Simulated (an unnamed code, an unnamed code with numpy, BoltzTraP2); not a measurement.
# KTlI2 (invented, alpha-NaFeO2 type): Seebeck coefficient, 900 K against p-type doping, fitted and tested on a withheld row

System: KTlI2 (invented, alpha-NaFeO2 type), 1 K, 1 Tl and 2 I in the cell, space group R-3m. Cell as run: a = 8.365, b = 8.365, c = 8.365 Å, angles 33.3, 33.3, 33.3°, 4 atoms. From the study “KTlI2 (invented, alpha-NaFeO2 type): band edges, effective masses and transport”.

Method: DFT LDA, scalar-relativistic, plane waves, PAW (unnamed code). Settings shared by all rows: cutoff 420 eV. At 300 K and 1e18 cm⁻³ the holes give a Lorenz number of 2.18e-8 V²/K², against 1.86e-8 for one parabolic band: non-parabolic or further bands raise it, and so does an edge that the interpolation resolves poorly, so the value is rough. Semilocal functionals usually give gaps that are too small, and light masses that are too light along with them. Spin–orbit coupling is left out, which can shift and split bands of the heavier elements. The structure was built on a prototype and is not known to exist; its stability against other structures was not tested.

Boltzmann transport in rigid bands with a constant relaxation time, without phonon drag. Mean of the diagonal.

Computed values, one withheld:

| p-type doping (cm⁻³) | Seebeck coefficient, 900 K (μV/K) |
| --- | --- |
| 1.000e17 | 962.4 |
| 1.000e18 | 764.0 |
| 3.000e18 | ? |
| 1.000e19 | 565.9 |
| 3.000e19 | 472.0 |
| 1.000e20 | 370.8 |
| 3.000e20 | 282.1 |
| 1.000e21 | 191.3 |

**Question.** Choose a law, fit it, and give the withheld Seebeck coefficient, 900 K (p-type doping = 3.000e18 cm⁻³).

**Law.** For a non-degenerate semiconductor the Seebeck coefficient moves by (k/e) ln 10 = 198 μV/K for each decade of carriers, a straight line in log10 n. Only rows with |S| over 200 μV/K (a picked bound, near the onset of degeneracy) and past any maximum of |S| are used. In symbols, S = c0 + c1 log10 n, with Seebeck coefficient, 900 K in μV/K.

**Fit.** Least squares on 6 rows: the means are 18.9923 for log10 n and 569.533 for the value; the sums about the means are Sxx = 8.40871 and Sxy = -1650. So c1 = Sxy/Sxx = -196.225 and c0 = 569.533 − c1 × 18.9923 = 4296.3.

```
p-type doping (cm⁻³)  log10 n  computed     fit  computed − fit
            1.000e17       17     962.4  960.48            1.92
            1.000e18       18     764.0  764.25           -0.25
            1.000e19       19     565.9  568.03           -2.13
            3.000e19   19.477     472.0  474.43           -2.43
            1.000e20       20     370.8  371.80           -1.00
            3.000e20   20.477     282.1  278.20            3.90
```

The slope is -196 μV/K a decade, 99 % of the non-degenerate 198.

**Prediction.** At p-type doping = 3.000e18 cm⁻³, log10 n = 18.477, so the law predicts 670.65 μV/K. The computed value is 669.4 μV/K, 1.25 below the prediction (0.2 % of it). The row lies between fitted rows, so this is an interpolation. The miss is smaller than the rms residual of the fit, 2.25.

Wall times in the study that this comes from, which may hold more runs than are used here (unnamed code, LDA, KTlI2, 4 atoms, k-mesh 6×6×6, cutoff 420 eV), all on 2 threads of Arm Neoverse V2, shared host:

| run | dense mesh | runs | wall time |
| --- | --- | --- | --- |
| SCF | – | 2 | 3.7 to 4 s each |
| cell relaxation | – | 3 | 9 to 31 s each |
| SCF, dense-mesh levels and bands, from a saved state | 18×18×18 | 1 | 56 s |
| SCF and states at listed k-points, from a saved state | – | 3 | 7 to 23 s each |

[Launcher and loader lines and one remark on files are left out of these logs.]

[Logs are printed without paths, hosts, clocks, repeated set-up lines and the standing remarks that a program may print on its own settings, such as how far it seeks lower states.]

[Hosts, paths, dates, database ids (printed as entryN), source tags and the programs' standing remarks are cut or masked in the printed files.]
